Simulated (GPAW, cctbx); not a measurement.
# By hand: from a DFT structure factor to an extinction distance in 4H SiC

4H SiC, P6_3mc (no. 186), a = 3.1004 Å, b = 3.1004 Å, c = 10.1505 Å, α = 90.00°, β = 90.00°, γ = 120.00°.

| atom | mult. | x | y | z |
| --- | --- | --- | --- | --- |
| Si1 | 2 | 0 | 0 | 0.9999 |
| Si2 | 2 | 1/3 | 2/3 | 0.2499 |
| C1 | 2 | 0 | 0 | 0.1872 |
| C2 | 2 | 1/3 | 2/3 | 0.4380 |

The start was typed in with rough parameters and relaxed.

A DFT run (GPAW, PBE, 550 eV, 7×7×2 k-points (along the axes of the calculation cell), Fermi–Dirac width 0.05 eV) gives the static X-ray structure factor of 100 as 14.226 e for the conventional cell; superposed free atoms give 13.721 e. **Problem.** Find the Fourier component V of the crystal potential and the two-beam extinction distance at 80 kV in both cases.

**1. Geometry**

The cell volume is Ω = 84.50 Å³ and d(100) = 2.6850 Å, so g = 1/d = 0.3724 Å⁻¹.

**2. The nuclei**

Electrons feel nuclei as well as electrons, so the nuclear charges are summed with the same phases.

Phase sums Σ exp(2πi h·x), turned so that the total is real and positive: Si +1.000, C +1.000. Then F_Z = 14 × (+1.000) + 6 × (+1.000) = 20.00 e. The electron term has the same sign for this reflection.

**3. Mott–Bethe**

Poisson's equation, term by term, gives V = (e/4πε₀)(F_Z − F)/(πΩg²), with e/4πε₀ = 14.3996 V Å.

The prefactor is 14.3996 × 2.6850²/(π × 84.50) = 0.39105 V per electron. Free atoms: (20.00 − 13.721) × 0.39105 = 2.455 V. Crystal: (20.00 − 14.226) × 0.39105 = 2.258 V. F changes by +3.68 % and V by -8.0 %: the same 0.51 e is measured against F_Z − F = 6.3 e in place of F = 13.7 e.

**4. Extinction distance**

In the two-beam case ξ = 1/(λU) with U = 2γm₀eV/h², that is ξ = 150.41 V Å²/(γλV).

At 80 kV, λ = 0.04176 Å and γ = 1.1566. Free atoms: ξ = 1268 Å. Crystal: ξ = 1379 Å. The thickness fringes go as sin²(πt/ξ), so the two patterns slip by a quarter of a period when t|1/ξ₁ − 1/ξ₀| = 1/4, at t ≈ 394 nm. Thermal motion, absorption and many-beam coupling, left out here, change a real pattern.

**5. Answer**

V(100) is 2.26 V against 2.46 V, and ξ is 1379 against 1268 Å. Limits: static atoms, two beams.

Wall times of the underlying runs (SiC), on shared hosts:

| program | run | level | atoms | k-mesh | cutoff | hardware | wall time |
| --- | --- | --- | --- | --- | --- | --- | --- |
| GPAW | relaxation | PBE | 8 | 7×7×2 | 670 eV | 8 MPI ranks of Arm Neoverse V2 | 23 s |
| GPAW | SCF and density | PBE | 8 | 7×7×2 | 550 eV | 8 MPI ranks of Arm Neoverse V2 | 7.1 s |
| cctbx | structure factors | – | – | – | – | 1 thread of Arm Neoverse V2 | 0.25 s |

Each time is that of one step. Some steps read the files of earlier runs, which need not all be listed here.
